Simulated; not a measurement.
## What other settings do to the phonons of SrBe3 (built on the sites of a database entry of Ca3Pb)

Wanted: the effect of changed and faulty phonon settings on SrBe3 (built on the sites of a database entry of Ca3Pb).

Main program and level: unnamed code; DFT PBEsol, scalar-relativistic, plane waves, norm-conserving pseudopotentials.

This is a report of a sequence of runs, with most program output left out.

The structure was built from a prototype and need not be the compound's stable phase.

### 1. Set-up

Symmetry: Pm-3m, No. 221, cubic system. The conventional cell has a = 4.189 Å, b = 4.189 Å, c = 4.189 Å, α = 90.00°, β = 90.00°, γ = 90.00°. Nearest to Be lie 4 Sr at 2.96 Å and 8 Be at 2.96 Å. Sr has 12 Be at 2.96 Å nearest. Farther neighbours are not listed.

### 2. Modes at Γ

The cell comes from relaxations at this level that are not shown. The zone centre comes first: it holds the modes that light can see, as far as symmetry allows. No field response is asked, since the mesh shows no gap.

Contents of input.yaml:

```yaml
crystal:
  lattice:
    - [4.1890090279, 0.0, 0.0]
    - [0.0, 4.1890090279, 0.0]
    - [0.0, 0.0, 4.1890090279]
  atoms:
    - { symbol: Be, position: [0.0, 0.5, 0.5] }
    - { symbol: Be, position: [0.5, 0.5, 0.0] }
    - { symbol: Be, position: [0.5, 0.0, 0.5] }
    - { symbol: Sr, position: [0.0, 0.0, 0.0] }
kpoints:
  mp_grid: { grid: [10, 10, 10] }
hamiltonian:
  xc: pbesol
  pseudopotentials: { kind: nc }
scf:
  occupations: { method: methfessel_paxton, width: 0.15 }
output:
  eigenvalues: true
phonons:
  method: dfpt
```

Launch:

```bash
$ dft run input.yaml --threads 4 --pin off --max-ram 7168MiB --backend cpu --events-out ev --progress --plain --runs-dir out
```

It took 66 s on 4 threads of Arm Neoverse V2, shared host; peak memory 3 GiB.

This step gave:

| Item | Value |
| --- | --- |
| volume per atom | 18.38 Å³ |
| gap on the k-mesh | 0 eV |
| sum-rule residual before enforcement | 2.73e-5 eV/Å² |
| point group | m-3m |
| highest optical mode at the zone centre (no LO-TO term) | 327.5 cm⁻¹ |
| lowest optical zone-centre mode | -311.4 cm⁻¹ |

Patterns of degenerate modes are one choice out of their space. Modes at Γ, with each element's share of the kinetic energy (negative means imaginary):

| mode | frequency (cm⁻¹) | symmetry | Be % | Sr % |
| --- | --- | --- | --- | --- |
| 1 | -311.4 | T1u | 98 | 2 |
| 2 | -311.4 | T1u | 98 | 2 |
| 3 | -311.4 | T1u | 98 | 2 |
| 4 | 0.0 | acoustic | 24 | 76 |
| 5 | 0.0 | acoustic | 24 | 76 |
| 6 | 0.0 | acoustic | 24 | 76 |
| 7 | 301.9 | T2u | 100 | 0 |
| 8 | 301.9 | T2u | 100 | 0 |
| 9 | 301.9 | T2u | 100 | 0 |
| 10 | 327.5 | T1u | 78 | 22 |
| 11 | 327.5 | T1u | 78 | 22 |
| 12 | 327.5 | T1u | 78 | 22 |

Displacements in mode 1 (-311.4 cm⁻¹), the largest set to 1:
```
Be1  0.00 -0.28  0.17
Be2  0.00 -0.28 -0.62
Be3  0.00  1.00  0.17
Sr4  0.00 -0.05  0.03
```

Displacements in mode 11 (327.5 cm⁻¹), the largest set to 1:
```
Be1  0.04  1.00 -0.22
Be2  0.08  1.00 -0.10
Be3  0.08  0.44 -0.22
Sr4 -0.02 -0.25  0.06
```

Before it was imposed, the acoustic sum rule was missed by 2.7e-5 eV/Å². Small misses are needed for a sound result but don't prove that mesh and cutoff are converged. The lowest optical mode is imaginary, 311.4i cm⁻¹, so the energy falls along it.

### 3. Response at finite wavevector

Stability and thermal properties need the whole zone. Linear response on a 2×2×2 q mesh gives force constants as far as a supercell of that size would.

input.yaml, as its differences from that of step 2:

```diff
@@ -21 +21,8 @@
   method: dfpt
+  qmesh: [2, 2, 2]
+  temperatures: { t_max: 1000, t_step: 50 }
+  qpath:
+    path:
+      - [[0.0, 0.0, 0.0], [0.0, 0.5, 0.0], [0.5, 0.5, 0.0], [0.0, 0.0, 0.0], [0.5, 0.5, 0.5], [0.0, 0.5, 0.0]]
+      - [[0.5, 0.5, 0.5], [0.5, 0.5, 0.0]]
+    npoints: 10
```

It took 4.4 min on 4 threads; peak memory 2.3 GiB; 17 min of CPU time.

This step gave:

| Property | Result |
| --- | --- |
| sum-rule residual before enforcement | 5.42e-5 eV/Å² |
| lowest frequency on the path | -363.6 cm⁻¹ |
| highest frequency on the path or at a solved wavevector | 391.6 cm⁻¹ |
| lowest mode on the q mesh (acoustic modes at Γ apart) | -360.1 cm⁻¹ |

Frequencies (cm⁻¹) solved at each irreducible wavevector; negative means imaginary. Frequencies by wavevector, by row:

| q in reciprocal lattice units | star | mode 1 | mode 2 | mode 3 | mode 4 | mode 10 | mode 11 | mode 12 |
| --- | --- | --- | --- | --- | --- | --- | --- | --- |
| 0 0 0 | 1 | -311.4 | -311.4 | -311.4 | 0 | 327.5 | 327.5 | 327.5 |
| 0 0 -0.5 | 3 | -320.7 | -320.7 | -292.7 | 75 | 277.6 | 283.7 | 283.7 |
| 0 -0.5 -0.5 | 3 | -360.1 | -329.6 | -259.5 | -68.4 | 268.9 | 268.9 | 382 |
| -0.5 -0.5 -0.5 | 1 | -357.2 | -184.5 | -184.5 | -184.5 | 391.6 | 391.6 | 391.6 |

Symmetry leaves 4 wavevectors to solve. The lowest mode among them, the acoustic zeros apart, lies at q = (0, -0.5, -0.5) and is imaginary, 360.1i cm⁻¹, so the energy falls along it. Between them the interpolated path dips to 364i cm⁻¹.

### 4. Test: a path without a q mesh

The change under test: a path without a q mesh. Against the base run the input also has a cap on SCF iterations.

input.yaml, the sections that differ from step 3:

```yaml
scf:
  occupations: { method: methfessel_paxton, width: 0.15 }
  max_iter: 50
phonons:
  method: dfpt
  qpath: { path: [[0, 0, 0], [0.5, 0, 0]], npoints: 10 }
# crystal, kpoints, hamiltonian, output: as in step 3
```

Elapsed: 0.01 s, on 4 threads; peak memory 0.14 GiB.

The input was rejected at the start.

The program's message: “Error: invalid value for `phonons.qpath`: set with method: dfpt but no qmesh — the dispersion is interpolated from the force constants that qmesh's solves give; without qmesh the run has at most the z …”

The fault put into the input: a path without a q mesh.

### 5. Test: a typed displacement of 0.002 Å

The change under test: a typed displacement of 0.002 Å. A short step drowns in force noise and a long one picks up anharmonic terms. Against the base run the input also has finite displacements, to which this key belongs, in place of linear response, in the unit cell.

input.yaml, as its differences from that of step 4:

```diff
@@ -17,3 +17,2 @@
   occupations: { method: methfessel_paxton, width: 0.15 }
-  max_iter: 50
 output:
@@ -21,3 +20,4 @@
 phonons:
-  method: dfpt
-  qpath: { path: [[0, 0, 0], [0.5, 0, 0]], npoints: 10 }
+  method: fd
+  supercell: [1, 1, 1]
+  amplitude: 0.002
```

Run time: 27 s. Hardware: 4 threads; peak memory 1.3 GiB.

Numbers from this step:

| Item | Value |
| --- | --- |
| sum-rule residual before enforcement | 2.73e-5 eV/Å² |

Patterns of degenerate modes are one choice out of their space. Modes at Γ, with each element's share of the kinetic energy (negative means imaginary):

(Unchanged from step 2.)

With finite displacements and a typed displacement of 0.002 Å in place of linear response, the modes at Γ move by less than 0.1 cm⁻¹.

### 6. Test: a typed displacement of 0.0005 Å

The change under test: a typed displacement of 0.0005 Å. A short step drowns in force noise and a long one picks up anharmonic terms. Against the base run the input also has finite displacements, to which this key belongs, in place of linear response, in the unit cell.

input.yaml, as its differences from that of step 5:

```diff
@@ -22,2 +22,2 @@
   supercell: [1, 1, 1]
-  amplitude: 0.002
+  amplitude: 0.0005
```

Run time: 31 s. Hardware: 4 threads; peak memory 1.3 GiB; 2 min of CPU time.

Numbers from this step:

```yaml
sum_rule_residual_before_enforcement: 2.93e-5 eV/Å²
```

Patterns of degenerate modes are one choice out of their space. The modes at Γ (shares of kinetic energy by element, %) (negative means imaginary):

(Unchanged from step 2.)

With finite displacements and a typed displacement of 0.0005 Å in place of linear response, the modes at Γ move by less than 0.1 cm⁻¹.

### 7. What came out

```json
{"highest optical mode at the zone centre (no LO-TO term), base": "328 cm⁻¹", "lowest optical zone-centre mode, base": "-311 cm⁻¹", "highest optical mode at the zone centre (no LO-TO term), a typed displacement of 0.002 Å": "328 cm⁻¹", "lowest optical zone-centre mode, a typed displacement of 0.002 Å": "-311 cm⁻¹", "highest optical mode at the zone centre (no LO-TO term), a typed displacement of 0.0005 Å": "328 cm⁻¹", "lowest optical zone-centre mode, a typed displacement of 0.0005 Å": "-311 cm⁻¹"}
```

In words: With a path without a q mesh the run was refused at the start: a path without a q mesh. With finite displacements and a typed displacement of 0.002 Å in place of linear response, the modes at Γ move by less than 0.1 cm⁻¹. With finite displacements and a typed displacement of 0.0005 Å in place of linear response, the modes at Γ move by less than 0.1 cm⁻¹. The base run itself has imaginary modes: it ran to its end, but the structure is not a minimum. The q mesh stands for a supercell only 8.4 Å across, so branches between the solved wavevectors are rough. With no gap, or one that is small against the smearing, the frequencies hang on the k mesh and the smearing, most of all near Kohn anomalies. A phonon run warned that its eigensolver left some bands unconverged in a pass. The starting cell was built on a prototype and not taken from a measurement, so the phase need not exist. These are harmonic frequencies at zero temperature: anharmonic shifts, linewidths and thermal expansion are left out.

[Logs are printed without paths, hosts, clocks, repeated set-up lines and the standing remarks that a program may print on its own settings, such as how far it seeks lower states.]

[Hosts, paths, dates, database ids (printed as entryN), source tags and the programs' standing remarks are cut or masked in the printed files.]
